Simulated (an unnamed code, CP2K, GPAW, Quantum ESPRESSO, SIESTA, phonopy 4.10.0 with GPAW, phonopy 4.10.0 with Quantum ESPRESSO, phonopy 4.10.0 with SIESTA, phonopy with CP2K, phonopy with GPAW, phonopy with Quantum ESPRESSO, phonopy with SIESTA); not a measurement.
## YAlSe3 (Pm-3m): frozen phonons in the unit cell

Wanted: relaxed cell and Γ modes of YAlSe3 (Pm-3m), from more than one program.

Method: DFT LDA, scalar-relativistic, plane waves, JTH PAW pseudopotentials (first level), in Quantum ESPRESSO 7.5.

Report form: the programs' logs are mostly left out.

The structure was built from a prototype and need not be the compound's stable phase.

## (1) Set-up

The structure is cubic, space group Pm-3m (No. 221). The conventional cell has a = 4.929 Å, b = 4.929 Å, c = 4.929 Å, α = 90.00°, β = 90.00°, γ = 90.00°. Y has 12 Se at 3.49 Å nearest. Nearest to Al lie 6 Se at 2.46 Å. Se has 2 Al at 2.46 Å and 4 Y at 3.49 Å nearest. Farther neighbours and most contacts between anions are not listed.

## (2) A probe with smearing

A cheap run with smearing and empty bands tells whether the crystal has a gap, which sets the smearing width and the k meshes later on.

This step: DFT LDA, scalar-relativistic, plane waves, PAW; PAW set soft_1 (unnamed code).

Contents of input.yaml:

```yaml
crystal:
  lattice:
    - [4.9294, 0.0, 0.0]
    - [0.0, 4.9294, 0.0]
    - [0.0, 0.0, 4.9294]
  atoms:
    - { symbol: "Y", position: [0.0, 0.0, 0.0] }
    - { symbol: Al, position: [0.5, 0.5, 0.5] }
    - { symbol: Se, position: [0.5, 0.5, 0.0] }
    - { symbol: Se, position: [0.5, 0.0, 0.5] }
    - { symbol: Se, position: [0.0, 0.5, 0.5] }
kpoints:
  mp_grid: { grid: [4, 4, 4] }
hamiltonian:
  xc: lda
  pseudopotentials: { kind: paw, paw: { folder: soft_1 }, xc_functional: pbe }
scf:
  occupations: { method: gaussian, width: 0.1 }
output:
  forces: true
  stress: true
  eigenvalues: true
```

Command:

```bash
> dft run input.yaml --threads 4 --pin off --max-ram 9216MiB --backend cpu --events-out ev --progress --plain --runs-dir out
```

Wall time 1.6 s (4 threads of Arm Neoverse N1, shared host); peak memory 0.39 GiB.

Worked out from the results:

```
pressure          : -5.629 GPa
volume per atom   : 23.96 Å³
gap on the k-mesh : 0 eV
```

No gap opens on this mesh, so smearing is kept; the start stands at -5.6 GPa.

## (3) The level's own cell, Quantum ESPRESSO LDA

A level has its own equilibrium cell, which is sought here; levels that aren't relaxed below take the first one's cell. Plane waves with JTH PAW potentials: the basis doesn't move with the atoms and converges with the cutoff.

This step: DFT LDA, scalar-relativistic, plane waves, JTH PAW pseudopotentials (Quantum ESPRESSO 7.5).

Contents of relax.py:

```python
import os
import numpy as np
from ase.io import read, write
from ase.calculators.espresso import Espresso, EspressoProfile
from ase.constraints import FixSymmetry
from ase.optimize import BFGS
from ase.filters import FrechetCellFilter

def calculator(label):
    return Espresso(profile=EspressoProfile(command='mpirun -n 4 pw.x -nk 4', pseudo_dir=os.path.abspath('pseudo')), directory=label,
                    pseudopotentials={'Y': 'Y.upf', 'Al': 'Al.upf', 'Se': 'Se.upf'}, kpts=(8, 8, 8),
                    input_data=dict(ecutwfc=54.0, ecutrho=270.0, occupations='smearing', smearing='fd', degauss=0.00735, conv_thr=1e-10,
                                    mixing_beta=0.7, electron_maxstep=200, tprnfor=True, tstress=True, disk_io='none'))

atoms = read('POSCAR')
atoms.set_constraint(FixSymmetry(atoms, symprec=1e-3))
atoms.calc = calculator('relax')
opt = BFGS(FrechetCellFilter(atoms), trajectory='relax.traj')
if not opt.run(fmax=0.002, steps=80):
    raise RuntimeError('relaxation not converged')
print('cell', atoms.cell.cellpar().round(4), 'volume per atom', round(atoms.get_volume() / len(atoms), 4))
```

Contents of POSCAR:

```
Y  Al Se
 1.0000000000000000
     4.9294000000000002    0.0000000000000000    0.0000000000000000
     0.0000000000000000    4.9294000000000002    0.0000000000000000
     0.0000000000000000    0.0000000000000000    4.9294000000000002
 Y   Al  Se 
   1   1   3
Direct
  0.0000000000000000  0.0000000000000000  0.0000000000000000
  0.5000000000000000  0.5000000000000000  0.5000000000000000
  0.5000000000000000  0.5000000000000000  0.0000000000000000
  0.5000000000000000  0.0000000000000000  0.5000000000000000
  0.0000000000000000  0.5000000000000000  0.5000000000000000
```

Command:

```bash
> python relax.py
```

The steps of the relaxation:

| step | energy less that of the first step (eV) | volume (Å³) |
| --- | --- | --- |
| 1 | 0.0000 | 119.78 |
| 2 | -0.0287 | 118.93 |
| 3 | -0.1805 | 109.13 |
| 4 | -0.1824 | 110.14 |
| 5 | -0.1825 | 110.05 |

| conventional cell, symmetrised | before | after | change |
| --- | --- | --- | --- |
| a (Å) | 4.929 | 4.792 | -2.8 % |
| b (Å) | 4.929 | 4.792 | -2.8 % |
| c (Å) | 4.929 | 4.792 | -2.8 % |
| volume (Å³/atom) | 23.96 | 22.01 | -8.1 % |

The relaxed structure:

```
Y Al Se
1.0
     4.79218    0.00000    0.00000
     0.00000    4.79218    0.00000
     0.00000    0.00000    4.79218
Y Al Se
1 1 3
Cartesian
  0.0000 0.0000 0.0000
  2.3961 2.3961 2.3961
  2.3961 2.3961 0.0000
  2.3961 0.0000 2.3961
  0.0000 2.3961 2.3961
```

Numbers from this step:

| Property | Result |
| --- | --- |
| volume per atom | 22.01 Å³ |

The cutoff is raised for this step, since the stress converges more slowly than the forces and a low one would shrink the cell.

## (4) Displaced cells, Quantum ESPRESSO LDA (own cell)

At the zone centre all cells move alike, so single atoms of the unit cell are moved, by 0.02 Å along the few directions that symmetry leaves unlike.

Contents of forces.py:

```python
import os
import numpy as np
from ase.io import read, write
from ase.calculators.espresso import Espresso, EspressoProfile
from glob import glob

def calculator(label):
    return Espresso(profile=EspressoProfile(command='mpirun -n 4 pw.x -nk 4', pseudo_dir=os.path.abspath('pseudo')), directory=label,
                    pseudopotentials={'Y': 'Y.upf', 'Al': 'Al.upf', 'Se': 'Se.upf'}, kpts=(8, 8, 8),
                    input_data=dict(ecutwfc=40.0, ecutrho=200.0, occupations='smearing', smearing='fd', degauss=0.00735, conv_thr=1e-10,
                                    mixing_beta=0.7, electron_maxstep=200, tprnfor=True, tstress=False, disk_io='none'))

forces = []
for name in sorted(glob('POSCAR-*')):
    atoms = read(name, format='vasp')
    atoms.calc = calculator(name.replace('POSCAR', 'disp'))
    forces.append(atoms.get_forces())
    print(name, 'energy', round(atoms.get_potential_energy(), 6), 'eV  largest force', round(float(abs(forces[-1]).max()), 5), 'eV/A', flush=True)
np.save('forces.npy', np.array(forces))
```

Contents of POSCAR:

```
Y  Al Se
 1.0000000000000000
     4.7921828999999985    0.0000000000000000    0.0000000000000000
     0.0000000000000000    4.7921828999999985    0.0000000000000000
     0.0000000000000000    0.0000000000000000    4.7921828999999985
 Y   Al  Se 
   1   1   3
Direct
  0.0000000000000000  0.0000000000000000  0.0000000000000000
  0.5000000000000000  0.5000000000000000  0.5000000000000000
  0.5000000000000000  0.5000000000000000  0.0000000000000000
  0.5000000000000000  0.0000000000000000  0.5000000000000000
  0.0000000000000000  0.5000000000000000  0.5000000000000000
```

Contents of displace.py:

```python
import phonopy
from phonopy.interface.calculator import read_crystal_structure, write_supercells_with_displacements

cell, info = read_crystal_structure('POSCAR', interface_mode='vasp')
ph = phonopy.Phonopy(cell, supercell_matrix=[1, 1, 1], primitive_matrix='P')
ph.generate_displacements(distance=0.02)
write_supercells_with_displacements('vasp', ph.supercell, ph.supercells_with_displacements)
ph.save('phonopy_disp.yaml')
print(len(ph.supercells_with_displacements), 'displaced supercells of', len(ph.supercell), 'atoms')
```

Command:

```bash
> python displace.py
> python forces.py
```

Hardware: 4 MPI ranks.

The largest force components lie between 0.063 and 0.20 eV/Å. The forces are taken at 40 Ry, well under the cutoff of the relaxation, so they carry a larger basis error.

## (5) From forces to phonons, Quantum ESPRESSO LDA (own cell)

Forces over shifts give the constants, symmetry fills in the rest, and the drift of the forces is removed so that the acoustic modes vanish at Γ.

Contents of phonons.py:

```python
import numpy as np
import phonopy

ph = phonopy.load('phonopy_disp.yaml', produce_fc=False, is_nac=False)
f = np.load('forces.npy')
ph.forces = f - f.mean(axis=1, keepdims=True)
ph.produce_force_constants()
ph.symmetrize_force_constants()
ph.run_qpoints([[0, 0, 0]])
print('THz', np.round(ph.qpoints.frequencies[0], 3))
ph.set_irreps([0, 0, 0], degeneracy_tolerance=0.05)
ph.show_irreps()
```

Command:

```bash
> python phonons.py
```

Numbers from this step:

```yaml
highest_optical_zone_centre_mode_no_lo_to_term: 355.8 cm⁻¹
lowest_optical_zone_centre_mode: -126.5 cm⁻¹
```

No LO-TO term; unit eigenvectors of the mass-weighted matrix. Modes at Γ, with each element's share of the kinetic energy (negative means imaginary):

| mode | frequency (cm⁻¹) | symmetry | Y % | Al % | Se % |
| --- | --- | --- | --- | --- | --- |
| 1 | -126.5 | T1u | 63 | 1 | 37 |
| 2 | -126.5 | T1u | 63 | 1 | 37 |
| 3 | -126.5 | T1u | 63 | 1 | 37 |
| 4 | -107.7 | T2u | 0 | 0 | 100 |
| 5 | -107.7 | T2u | 0 | 0 | 100 |
| 6 | -107.7 | T2u | 0 | 0 | 100 |
| 7 | 0.0 | T1u | 25 | 8 | 67 |
| 8 | 0.0 | T1u | 25 | 8 | 67 |
| 9 | 0.0 | T1u | 25 | 8 | 67 |
| 10 | 59.3 | T1u | 12 | 31 | 56 |
| 11 | 59.3 | T1u | 12 | 31 | 56 |
| 12 | 59.3 | T1u | 12 | 31 | 56 |
| 13 | 355.8 | T1u | 0 | 60 | 40 |
| 14 | 355.8 | T1u | 0 | 60 | 40 |
| 15 | 355.8 | T1u | 0 | 60 | 40 |

Displacements in mode 1 (-126.5 cm⁻¹), the largest set to 1:
```
Y1   0.00  0.17  1.00
Al2  0.00  0.03  0.17
Se3  0.00 -0.10 -0.03
Se4  0.00 -0.01 -0.58
Se5  0.00 -0.10 -0.58
```

Displacements in mode 10 (59.3 cm⁻¹), the largest set to 1:
```
Y1  -0.34  0.00  0.00
Al2  1.00  0.00  0.00
Se3 -0.30  0.00  0.00
Se4 -0.30  0.00  0.00
Se5  0.65  0.00  0.00
```

The lowest optical mode at Γ is imaginary, 126i cm⁻¹.

## (6) Relaxing the cell, GPAW LDA

A level has its own equilibrium cell, which is sought here; levels that aren't relaxed below take the first one's cell. Plane waves don't move with the atoms and converge with the cutoff; the PAW setups add fixed atomic parts.

This step: DFT LDA, scalar-relativistic, plane waves, GPAW PAW setups (GPAW 26.7.0).

Contents of relax.py:

```python
import os
import numpy as np
from ase.io import read, write
from gpaw import GPAW, PW, FermiDirac
from ase.constraints import FixSymmetry
from ase.optimize import BFGS
from ase.filters import FrechetCellFilter

def calculator(label):
    return GPAW(mode=PW(650), xc='LDA', kpts={'size': (8, 8, 8), 'gamma': True}, occupations=FermiDirac(0.1),
                convergence={'forces': 1e-4, 'density': 1e-7}, maxiter=200, txt=label + '.txt')

atoms = read('POSCAR')
atoms.set_constraint(FixSymmetry(atoms, symprec=1e-3))
atoms.calc = calculator('relax')
opt = BFGS(FrechetCellFilter(atoms), trajectory='relax.traj')
if not opt.run(fmax=0.002, steps=80):
    raise RuntimeError('relaxation not converged')
print('cell', atoms.cell.cellpar().round(4), 'volume per atom', round(atoms.get_volume() / len(atoms), 4))
```

POSCAR is that of step 4.

Command:

```bash
> mpirun -n 4 gpaw python relax.py
```

Little changed from the start: no atom moved by 0.005 Å and no cell edge by 0.1 %.

Worked out from the results:

```
volume per atom : 22.05 Å³
```

Its volume is 0.2 % above that of the first level. The cutoff is raised for this step, since the stress converges more slowly than the forces and a low one would shrink the cell.

## (7) Forces on displaced atoms, GPAW LDA (own cell)

Contents of forces.py:

```python
import os
import numpy as np
from ase.io import read, write
from gpaw import GPAW, PW, FermiDirac
from glob import glob
from ase.parallel import parprint, world

def calculator(label):
    return GPAW(mode=PW(600), xc='LDA', kpts={'size': (8, 8, 8), 'gamma': True}, occupations=FermiDirac(0.1),
                convergence={'forces': 1e-4, 'density': 1e-7}, maxiter=200, txt=label + '.txt')

forces = []
for name in sorted(glob('POSCAR-*')):
    atoms = read(name, format='vasp')
    atoms.calc = calculator(name.replace('POSCAR', 'disp'))
    forces.append(atoms.get_forces())
    parprint(name, 'energy', round(atoms.get_potential_energy(), 6), 'eV  largest force', round(float(abs(forces[-1]).max()), 5), 'eV/A', flush=True)
if world.rank == 0:
    np.save('forces.npy', np.array(forces))
```

Contents of POSCAR:

```
Y  Al Se
 1.0000000000000000
     4.7948908000000010    0.0000000000000000    0.0000000000000000
     0.0000000000000000    4.7948908000000010    0.0000000000000000
     0.0000000000000000    0.0000000000000000    4.7948908000000010
 Y   Al  Se 
   1   1   3
Direct
  0.0000000000000000  0.0000000000000000  0.0000000000000000
  0.5000000000000000  0.5000000000000000  0.5000000000000000
  0.5000000000000000  0.5000000000000000  0.0000000000000000
  0.5000000000000000  0.0000000000000000  0.5000000000000000
  0.0000000000000000  0.5000000000000000  0.5000000000000000
```

displace.py is that of step 4.

Command:

```bash
> python displace.py
> mpirun -n 4 gpaw python forces.py
```

Numbers from this step:

```
net force left over, by displaced cell : 0, 0, 0 eV/Å
```

The largest force components lie between 0.063 and 0.21 eV/Å.

## (8) Force constants by phonopy, GPAW LDA (own cell)

phonons.py is that of step 5.

Command:

```bash
> python phonons.py
```

Worked out from the results:

```yaml
highest_optical_zone_centre_mode_no_lo_to_term: 358.4 cm⁻¹
lowest_optical_zone_centre_mode: -127.1 cm⁻¹
```

No LO-TO term; unit eigenvectors of the mass-weighted matrix. The modes at Γ (shares of kinetic energy by element, %) (negative means imaginary):

| mode | frequency (cm⁻¹) | symmetry | Y % | Al % | Se % |
| --- | --- | --- | --- | --- | --- |
| 1 | -127.1 | T1u | 63 | 1 | 37 |
| 2 | -127.1 | T1u | 63 | 1 | 37 |
| 3 | -127.1 | T1u | 63 | 1 | 37 |
| 4 | -107.8 | T2u | 0 | 0 | 100 |
| 5 | -107.8 | T2u | 0 | 0 | 100 |
| 6 | -107.8 | T2u | 0 | 0 | 100 |
| 7 | 0.0 | T1u | 25 | 8 | 67 |
| 8 | 0.0 | T1u | 25 | 8 | 67 |
| 9 | 0.0 | T1u | 25 | 8 | 67 |
| 10 | 61.0 | T1u | 12 | 31 | 57 |
| 11 | 61.0 | T1u | 12 | 31 | 57 |
| 12 | 61.0 | T1u | 12 | 31 | 57 |
| 13 | 358.4 | T1u | 0 | 61 | 39 |
| 14 | 358.4 | T1u | 0 | 61 | 39 |
| 15 | 358.4 | T1u | 0 | 61 | 39 |

The highest optical mode goes from 355.8 cm⁻¹ in the first level to 358.4 cm⁻¹, in a cell 0.2 % larger.

## (9) Side by side: Quantum ESPRESSO LDA JTH PAW 40 (own cell) and GPAW LDA 600 (own cell)

Modes are matched by rank at each shared wavevector, so modes of unlike symmetry can be paired where their order differs.

Numbers from this step:

| Quantity | Value |
| --- | --- |
| root-mean-square difference | 1.57 cm⁻¹ |
| largest difference | 2.54 cm⁻¹ |

Mode numbers are those of the first run; the acoustic modes at Γ are left out. Frequencies side by side, by row:

| q (reciprocal lattice) | mode | Quantum ESPRESSO LDA JTH PAW 40 (own cell) (cm⁻¹) | GPAW LDA 600 (own cell) (cm⁻¹) |
| --- | --- | --- | --- |
| 0 0 0 | 1 | -126.5 | -127.1 |
| 0 0 0 | 2 | -126.5 | -127.1 |
| 0 0 0 | 3 | -126.5 | -127.1 |
| 0 0 0 | 4 | -107.7 | -107.8 |
| 0 0 0 | 5 | -107.7 | -107.8 |
| 0 0 0 | 6 | -107.7 | -107.8 |
| 0 0 0 | 10 | 59.3 | 61.05 |
| 0 0 0 | 11 | 59.3 | 61.05 |
| 0 0 0 | 12 | 59.3 | 61.05 |
| 0 0 0 | 13 | 355.8 | 358.4 |
| 0 0 0 | 14 | 355.8 | 358.4 |
| 0 0 0 | 15 | 355.8 | 358.4 |

The largest difference on the solved modes is 2.5 cm⁻¹, 0.71 % of the first level's highest frequency.

## (10) Forces on displaced atoms, SIESTA LDA SZP

Strictly confined atomic orbitals (SZP) keep the basis small; forces then carry an error of the basis and a ripple from the real-space grid.

This step: DFT LDA, numerical atomic orbitals (SZP), PseudoDojo norm-conserving pseudopotentials converted to PSML (SIESTA 5.4.2).

Contents of forces.py:

```python
import os
import numpy as np
from ase.io import read, write
from ase.units import Rydberg
from ase.calculators.siesta import Siesta
from ase.calculators.siesta.parameters import Species
from glob import glob

def calculator(label):
    return Siesta(label='siesta', directory=label, command='mpirun -n 4 siesta < PREFIX.fdf > PREFIX.out', xc='PW92', basis_set='SZP',
                  energy_shift=0.01 * Rydberg, mesh_cutoff=800 * Rydberg, spin='non-polarized', pseudo_path=os.path.abspath('pseudo'), symlink_pseudos=True,
                  species=[Species(symbol=e, basis_set='SZP', pseudopotential=e + '.psml') for e in ['Y', 'Al', 'Se']],
                  fdf_arguments={'kgrid.MonkhorstPack': ['8 0 0 0.0', '0 8 0 0.0', '0 0 8 0.0'], 'SCF.DM.Tolerance': 1e-6, 'MaxSCFIterations': 200, 'SCF.MustConverge': True,
                                 'ElectronicTemperature': '0.1 eV', 'SCF.Mixer.Weight': 0.2, 'SCF.Mixer.History': 8, 'Diag.ParallelOverK': True,
                                 'Grid.CellSampling': ['0.5 0.5 0.0', '0.5 0.0 0.5', '0.0 0.5 0.5']})

forces = []
for name in sorted(glob('POSCAR-*')):
    atoms = read(name, format='vasp')
    atoms.calc = calculator(name.replace('POSCAR', 'disp'))
    forces.append(atoms.get_forces())
    print(name, 'energy', round(atoms.get_potential_energy(), 6), 'eV  largest force', round(float(abs(forces[-1]).max()), 5), 'eV/A', flush=True)
np.save('forces.npy', np.array(forces))
```

Contents of POSCAR:

```
Y  Al Se
 1.0000000000000000
     4.7921828999999985    0.0000000000000000    0.0000000000000000
     0.0000000000000000    4.7921828999999985    0.0000000000000000
     0.0000000000000000    0.0000000000000000    4.7921828999999985
 Y   Al  Se 
   1   1   3
Direct
  0.0000000000000000  0.0000000000000000  0.0000000000000000
  0.5000000000000000  0.5000000000000000  0.5000000000000000
  0.5000000000000000  0.5000000000000000  0.0000000000000000
  0.5000000000000000  0.0000000000000000  0.5000000000000000
  0.0000000000000000  0.5000000000000000  0.5000000000000000
```

displace.py is that of step 7.

Command:

```bash
> python displace.py
> python forces.py
```

Numbers from this step:

```
net force left over, by displaced cell : 8.00e-5, 1.00e-5, 1.00e-4 eV/Å
```

The largest force components lie between 0.055 and 0.30 eV/Å.

## (11) Force constants by phonopy, SIESTA LDA SZP

phonons.py is that of step 8.

Command:

```bash
> python phonons.py
```

Numbers from this step:

| Item | Value |
| --- | --- |
| highest optical zone-centre mode (no LO-TO term) | 436.2 cm⁻¹ |
| lowest optical zone-centre mode | -125.7 cm⁻¹ |

No LO-TO term; unit eigenvectors of the mass-weighted matrix. Modes at Γ, with each element's share of the kinetic energy (negative means imaginary):

| mode | frequency (cm⁻¹) | symmetry | Y % | Al % | Se % |
| --- | --- | --- | --- | --- | --- |
| 1 | -125.7 | T1u | 58 | 1 | 41 |
| 2 | -125.7 | T1u | 58 | 1 | 41 |
| 3 | -125.7 | T1u | 58 | 1 | 41 |
| 4 | -104.5 | T2u | 0 | 0 | 100 |
| 5 | -104.5 | T2u | 0 | 0 | 100 |
| 6 | -104.5 | T2u | 0 | 0 | 100 |
| 7 | 0.0 | T1u | 25 | 8 | 67 |
| 8 | 0.0 | T1u | 25 | 8 | 67 |
| 9 | 0.0 | T1u | 25 | 8 | 67 |
| 10 | 65.6 | T1u | 17 | 28 | 55 |
| 11 | 65.6 | T1u | 17 | 28 | 55 |
| 12 | 65.6 | T1u | 17 | 28 | 55 |
| 13 | 436.2 | T1u | 0 | 64 | 36 |
| 14 | 436.2 | T1u | 0 | 64 | 36 |
| 15 | 436.2 | T1u | 0 | 64 | 36 |

Displacements in mode 2 (-125.7 cm⁻¹), the largest set to 1:
```
Y1   1.00  0.07  0.89
Al2  0.26  0.02  0.23
Se3 -0.63 -0.04  0.05
Se4 -0.63  0.00 -0.56
Se5  0.05 -0.04 -0.56
```

Displacements in mode 6 (-104.5 cm⁻¹), the largest set to 1:
```
Y1   0.00  0.00  0.00
Al2  0.00  0.00  0.00
Se3  1.00  0.01  0.00
Se4 -1.00  0.00  0.02
Se5  0.00 -0.01 -0.02
```

The highest optical mode goes from 356 cm⁻¹ in the first level to 436 cm⁻¹ in the same cell.

## (12) Side by side: Quantum ESPRESSO LDA JTH PAW 40 (own cell) and SIESTA LDA SZP

Numbers from this step:

```yaml
root_mean_square_difference: 40.37 cm⁻¹
largest_difference: 80.41 cm⁻¹
```

Optical modes, paired by symmetry label. Frequencies side by side, by row:

| q (reciprocal lattice) | mode | Quantum ESPRESSO LDA JTH PAW 40 (own cell) (cm⁻¹) | SIESTA LDA SZP (cm⁻¹) |
| --- | --- | --- | --- |
| 0 0 0 | 1 | -126.5 | -125.7 |
| 0 0 0 | 2 | -126.5 | -125.7 |
| 0 0 0 | 3 | -126.5 | -125.7 |
| 0 0 0 | 4 | -107.7 | -104.5 |
| 0 0 0 | 5 | -107.7 | -104.5 |
| 0 0 0 | 6 | -107.7 | -104.5 |
| 0 0 0 | 10 | 59.3 | 65.64 |
| 0 0 0 | 11 | 59.3 | 65.64 |
| 0 0 0 | 12 | 59.3 | 65.64 |
| 0 0 0 | 13 | 355.8 | 436.2 |
| 0 0 0 | 14 | 355.8 | 436.2 |
| 0 0 0 | 15 | 355.8 | 436.2 |

The largest difference on the solved modes is 80.4 cm⁻¹, 23 % of the first level's highest frequency, on a mode that goes from 356 to 436 cm⁻¹.

(Part 1 of 2 ends here.)

[Host names and launcher messages were left out of these logs when they were recorded.]

[Logs are printed without paths, hosts, clocks, repeated set-up lines and the standing remarks that a program may print on its own settings, such as how far it seeks lower states.]

[Hosts, paths, dates, database ids (printed as entryN), source tags and the programs' standing remarks are cut or masked in the printed files.]
